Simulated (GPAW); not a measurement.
# H-SiC-H chair monolayer: work function by functional and basis, part 2 of 2

How far do functional and basis move the work function of H-SiC-H chair monolayer? Where a layer proves gapped, the work function hangs on where the smearing puts the Fermi level, and the band edges take its place.

GPAW 26.7.0; GPAW, PAW setups; layer in a repeated cell with vacuum, relaxation of atoms and in-plane cell (the session's first sound run).

So far, upper work function (eV): step 3 (the slab's potential, PBE, GPAW) 5.25; step 4 (RPBE) 5.23; step 5 (GPAW, PAW setups) 5.49; step 6 (revPBE) 5.21; step 7 (LDA) 5.44.

**8. Self-consistent run: xc = "vdW-DF2"**

The same geometry under vdW-DF2, to see how far the functional moves the levels against the vacuum (the van der Waals functionals take revPBE setups).

run.py

```python
import json
import numpy as np
from ase import Atoms
from gpaw import GPAW, PW

slab = Atoms(
    ['H', 'C', 'Si', 'H'],
    positions=[
        [1.56451, 0.90327, 8.00000],
        [1.56451, 0.90327, 9.10794],
        [-0.00000, 1.80654, 9.68316],
        [-0.00000, 1.80654, 11.18235]],
    cell=[[3.12903, 0.0, 0.0], [-1.56451, 2.70981, 0.0], [0.0, 0.0, 19.1824]],
    pbc=[True, True, False])

slab.calc = GPAW(mode=PW(500), xc='vdW-DF2', kpts={'size': (12, 12, 1), 'gamma': True},
                 occupations={'name': 'fermi-dirac', 'width': 0.05}, nbands='200%',
                 convergence={'density': 1e-05}, maxiter=200,
                 poissonsolver={'dipolelayer': 'xy'},
                 symmetry={'tolerance': 1e-3}, txt='slab.txt')
result = {}
energy = slab.get_potential_energy()
fermi = slab.calc.get_fermi_level()
v = slab.calc.get_electrostatic_potential().mean((0, 1)) - fermi
n = slab.calc.get_pseudo_density().mean((0, 1))
L = slab.cell[2, 2]
z = np.arange(len(v)) * L / len(v)
low, high = slab.positions[:, 2].min(), slab.positions[:, 2].max()
below, above = np.interp([low - 5.8, high + 5.8], z, v)
slopes = [np.interp(x, z, np.gradient(v, z)) for x in (low - 5.8, high + 5.8)]
eps = np.array([[slab.calc.get_eigenvalues(k, s) for k in range(len(slab.calc.get_ibz_k_points()))]
                for s in range(slab.calc.get_number_of_spins())]) - fermi
top, bottom = eps[eps < 0].max(), eps[eps > 0].min()
dipole = slab.get_dipole_moment()[2]
print(f'energy {energy:.4f} eV, Fermi level {fermi:.4f} eV, dipole {dipole:.5f} e A')
print(f'potential 5.8 A off the faces, from the Fermi level: lower {below:.4f} eV, upper {above:.4f} eV')
print(f'slope of the potential there: lower {slopes[0]:.5f}, upper {slopes[1]:.5f} eV/A')
print(f'nearest levels on the mesh: {top:.4f} and {bottom:.4f} eV')
print('magnetic moment', round(slab.get_magnetic_moment(), 3))
result.update(energy=energy, fermi=fermi, dipole=dipole, below=below, above=above, slopes=slopes, edges=[top, bottom],
              z=z.tolist(), v=v.tolist(), n=n.tolist(), positions=slab.positions.tolist(),
              forces=slab.get_forces(apply_constraint=False).tolist(), moments=slab.get_magnetic_moments().tolist())
json.dump(result, open('result.json', 'w'))
```

On the command line:

```sh
OMP_NUM_THREADS=1 OPENBLAS_NUM_THREADS=1 python run.py
```

It took 23 s on 1 thread of Arm Neoverse V2, shared host; peak memory 0.36 GiB.

Numbers from this step:

```yaml
dipole_along_the_normal: -0.08033 e·Å
levels_nearest_the_fermi_level_on_the_mesh: -0.9931, 1.466 eV from the Fermi level
upper_work_function: 5.719 eV
lower_work_function: 4.005 eV
upper_ionisation_energy: 6.712 eV
```

Electrostatic potential energy of an electron (without an applied field's), less the Fermi level, planar mean against z:

```
z (Å)  electrostatic potential energy of an electron (without an applied field's), less the Fermi level, planar mean (eV)
    0                                                                                                                4.86
    1                                                                                                                4.00
    2                                                                                                                4.00
    3                                                                                                                4.00
    4                                                                                                                4.00
    5                                                                                                                4.00
    6                                                                                                                4.00
    7                                                                                                                3.83
    8                                                                                                               0.950
    9                                                                                                               -12.7
   10                                                                                                               -10.7
   11                                                                                                                2.19
   12                                                                                                                5.34
   13                                                                                                                5.70
   14                                                                                                                5.72
   15                                                                                                                5.72
   16                                                                                                                5.72
   17                                                                                                                5.72
   18                                                                                                                5.72
   19                                                                                                                5.31
```

The highest filled level lies 0.993 eV under the Fermi level, so the ionisation energy from the upper face is 5.719 + 0.993 = 6.712 eV, against 6.259 eV in the base run. The gap on the mesh falls from 3.79 to 2.46 eV, more than a change of this kind should bring; an empty state of the vacuum under the conduction band is the likely cause.

**9. Real-space grid: mode = "fd"**

A real-space grid is a second complete basis, so it checks the plane-wave result.

Edit run.py of step 8 so:

```diff
@@ -3,3 +3,3 @@
 from ase import Atoms
-from gpaw import GPAW, PW
+from gpaw import GPAW
 
@@ -15,3 +15,3 @@
 
-slab.calc = GPAW(mode=PW(500), xc='vdW-DF2', kpts={'size': (12, 12, 1), 'gamma': True},
+slab.calc = GPAW(mode='fd', h=0.18, xc='PBE', kpts={'size': (12, 12, 1), 'gamma': True},
                  occupations={'name': 'fermi-dirac', 'width': 0.05}, nbands='200%',
```

The job ended after 25 s (1 thread; peak memory 0.28 GiB).

This step gave:

```yaml
dipole_along_the_normal: -0.08179 e·Å
levels_nearest_the_fermi_level_on_the_mesh: -0.9634, 2.830 eV from the Fermi level
upper_work_function: 5.297 eV
lower_work_function: 3.551 eV
upper_ionisation_energy: 6.260 eV
```

Electrostatic potential energy of an electron (without an applied field's), less the Fermi level, planar mean against z:

z (Å), electrostatic potential energy of an electron (without an applied field's), less the Fermi level, planar mean (eV) and a bar from the least value:
```
      0.0        4.4 #############################
      0.5        3.6 ############################
      1.0        3.6 ############################
      1.5        3.6 ############################
      2.0        3.6 ############################
      2.5        3.6 ############################
      3.0        3.6 ############################
      3.5        3.6 ############################
      4.0        3.6 ############################
      4.5        3.6 ############################
      5.0        3.6 ############################
      5.5        3.5 ############################
      6.0        3.5 ############################
      6.5        3.5 ############################
      7.0        3.4 ###########################
      7.5        2.8 ###########################
      8.0        0.7 ########################
      8.5       -0.2 #######################
      9.0      -12.8 ######
      9.5      -17.0 
     10.0      -10.6 #########
     10.5       -0.4 ######################
     11.0        2.0 ##########################
     11.5        3.6 ############################
     12.0        4.9 ##############################
     12.5        5.2 ##############################
     13.0        5.3 ##############################
     13.5        5.3 ##############################
     14.0        5.3 ##############################
     14.5        5.3 ##############################
     15.0        5.3 ##############################
     15.5        5.3 ##############################
     16.0        5.3 ##############################
     16.5        5.3 ##############################
     17.0        5.3 ##############################
     17.5        5.3 ##############################
     18.0        5.3 ##############################
     18.5        5.3 ##############################
     19.0        5.3 ##############################
```

The highest filled level lies 0.963 eV under the Fermi level, so the ionisation energy from the upper face is 5.297 + 0.963 = 6.260 eV, against 6.259 eV in the base run.

**10. Atomic orbitals: mode = "lcao"**

Atom-centred orbitals end a few angstrom from the surface, which tests how much the density's tail matters.

Edit run.py of step 9 so:

```diff
@@ -15,4 +15,4 @@
 
-slab.calc = GPAW(mode='fd', h=0.18, xc='PBE', kpts={'size': (12, 12, 1), 'gamma': True},
-                 occupations={'name': 'fermi-dirac', 'width': 0.05}, nbands='200%',
+slab.calc = GPAW(mode='lcao', basis='dzp', h=0.18, xc='PBE', kpts={'size': (12, 12, 1), 'gamma': True},
+                 occupations={'name': 'fermi-dirac', 'width': 0.05}, nbands='120%',
                  convergence={'density': 1e-05}, maxiter=200,
```

Run time: 30 s. Hardware: 1 thread; peak memory 0.21 GiB.

Numbers from this step:

```
dipole along the normal                    : -0.07911 e·Å
levels nearest the Fermi level on the mesh : -1.000, 3.224 eV from the Fermi level
upper work function                        : 5.183 eV
lower work function                        : 3.495 eV
upper ionisation energy                    : 6.183 eV
```

The electrostatic potential energy of an electron (without an applied field's), less the Fermi level, planar mean by z:

| z (Å) | electrostatic potential energy of an electron (without an applied field's), less the Fermi level, planar mean (eV) |
| --- | --- |
| 0.0 | 4.34 |
| 0.5 | 3.49 |
| 1.0 | 3.49 |
| 1.5 | 3.49 |
| 2.0 | 3.49 |
| 2.5 | 3.49 |
| 3.0 | 3.49 |
| 3.5 | 3.49 |
| 4.0 | 3.49 |
| 4.5 | 3.49 |
| 5.0 | 3.49 |
| 5.5 | 3.49 |
| 6.0 | 3.49 |
| 6.5 | 3.48 |
| 7.0 | 3.37 |
| 7.5 | 2.76 |
| 8.0 | 0.662 |
| 8.5 | -0.234 |
| 9.0 | -12.9 |
| 9.5 | -17.2 |
| 10.0 | -10.7 |
| 10.5 | -0.406 |
| 11.0 | 2.15 |
| 11.5 | 3.64 |
| 12.0 | 4.91 |
| 12.5 | 5.14 |
| 13.0 | 5.18 |
| 13.5 | 5.18 |
| 14.0 | 5.18 |
| 14.5 | 5.18 |
| 15.0 | 5.18 |
| 15.5 | 5.18 |
| 16.0 | 5.18 |
| 16.5 | 5.18 |
| 17.0 | 5.18 |
| 17.5 | 5.18 |
| 18.0 | 5.18 |
| 18.5 | 5.18 |
| 19.0 | 5.18 |

The highest filled level lies 1.00 eV under the Fermi level, so the ionisation energy from the upper face is 5.183 + 1.00 = 6.183 eV, against 6.259 eV in the base run.

**11. Cost and result by level**

Times are for 1 thread of Arm Neoverse V2, shared host. Results by setting:

| no. | run | upper ionisation energy (eV) | time | memory (GiB) |
| --- | --- | --- | --- | --- |
| 1 | pw | 6.259 | 14 s | 0.2 |
| 2 | RPBE | 6.201 | 15 s | 0.2 |
| 3 | optPBE vdW | 6.499 | 22 s | 0.36 |
| 4 | revPBE | 6.191 | 15 s | 0.2 |
| 5 | LDA | 6.403 | 13 s | 0.19 |
| 6 | vdW DF2 | 6.712 | 23 s | 0.36 |
| 7 | fd | 6.260 | 25 s | 0.28 |
| 8 | lcao | 6.183 | 30 s | 0.21 |

**12. Side by side**

Results and costs are gathered.

This step: comparison of work functions, dipole and cost (GPAW 26.7.0).

Ladder, by row:

```csv
step,code,"work function, upper (eV)","work function, lower (eV)",dipole (e Å),wall time (s),peak memory (GiB),threads
pw,GPAW,5.252,3.506,-0.08183,13.94,0.2,1
RPBE,GPAW,5.231,3.467,-0.08268,14.59,0.2,1
optPBE-vdW,GPAW,5.491,3.765,-0.08086,22,0.36,1
revPBE,GPAW,5.21,3.446,-0.08265,14.6,0.2,1
LDA,GPAW,5.438,3.737,-0.07969,13.33,0.19,1
vdW-DF2,GPAW,5.719,4.005,-0.08033,22.74,0.36,1
fd,GPAW,5.297,3.551,-0.08179,24.58,0.28,1
lcao,GPAW,5.183,3.495,-0.07911,30.24,0.21,1
```

**13. A changed run**

One more run, with changed settings.

This step: GPAW, PAW setups; slab in vacuum (GPAW 26.7.0).

Edit run.py of step 10 so:

```diff
@@ -3,3 +3,4 @@
 from ase import Atoms
-from gpaw import GPAW
+from gpaw import GPAW, PW
+from gpaw.external import ConstantElectricField
 
@@ -15,6 +16,7 @@
 
-slab.calc = GPAW(mode='lcao', basis='dzp', h=0.18, xc='PBE', kpts={'size': (12, 12, 1), 'gamma': True},
-                 occupations={'name': 'fermi-dirac', 'width': 0.05}, nbands='120%',
-                 convergence={'density': 1e-05}, maxiter=200,
+slab.calc = GPAW(mode=PW(500), xc='PBE', kpts={'size': (12, 12, 1), 'gamma': True},
+                 occupations={'name': 'fermi-dirac', 'width': 0.05}, nbands='200%',
+                 convergence={'density': 1e-05}, maxiter=75,
                  poissonsolver={'dipolelayer': 'xy'},
+                 external=ConstantElectricField(3.0, [0, 0, 1]),
                  symmetry={'tolerance': 1e-3}, txt='slab.txt')
```

It took 99 s on 1 thread; peak memory 0.31 GiB.

The run finished. A setting was moved off its sound value on purpose, so it serves as a test and not as the result.

The fault put into the input: a field far too strong (field = 3.0).

The two runs compared:

```csv
quantity,this run,sound run,difference
dipole along the normal (e·Å),1.1146,-0.081828,1.20
```

The dipole along the normal changes sign: 1.11 e·Å against -0.0818 e·Å.

**14. Results**

```yaml
work_function_upper_and_lower_face_fermi_level_placed_in_the_gap_by_the_smearing: 5.252 and 3.506 eV
ionisation_energy_from_the_upper_face_highest_filled_level_on_the_mesh: 6.26 eV
electron_affinity_from_the_upper_face_lowest_empty_kohn_sham_level_on_the_mesh: 2.47 eV
dipole_along_the_normal: -0.0818 e Å
```

In words: With plane waves and PBE the ionisation energy from the upper face is 6.26 eV and the Kohn-Sham electron affinity 2.47 eV. The two faces differ by 1.7 eV, the step that the slab's dipole makes (e p/(ε0 A) gives 1.7 eV), so the dipole layer is needed. The levels nearest the Fermi level on the mesh lie 3.79 eV apart, so the slab is gapped there: the smearing puts the Fermi level inside the gap, and from either face the ionisation energy is the work function plus 1.0 eV. Both are Kohn-Sham levels on the mesh, and semilocal gaps are too small, so the affinity tends to come out too large and the ionisation energy too small. Work functions of a gapped slab move with the place of the Fermi level in the gap; over the runs without a planted fault the highest filled level on the mesh lies 6.18 (lcao) to 6.71 eV (vdW-DF2) under the upper vacuum level. The relaxation of atoms and cell ran in a fully periodic cell without the dipole layer, so the atoms of this polar layer felt a small spurious field. The layer's cell and atoms come from the relaxation; spin-orbit coupling and temperature are left out.

[Logs are printed without paths, hosts, clocks, repeated set-up lines and the standing remarks that a program may print on its own settings, such as how far it seeks lower states.]

[Hosts, paths, dates, database ids (printed as entryN), source tags and the programs' standing remarks are cut or masked in the printed files.]
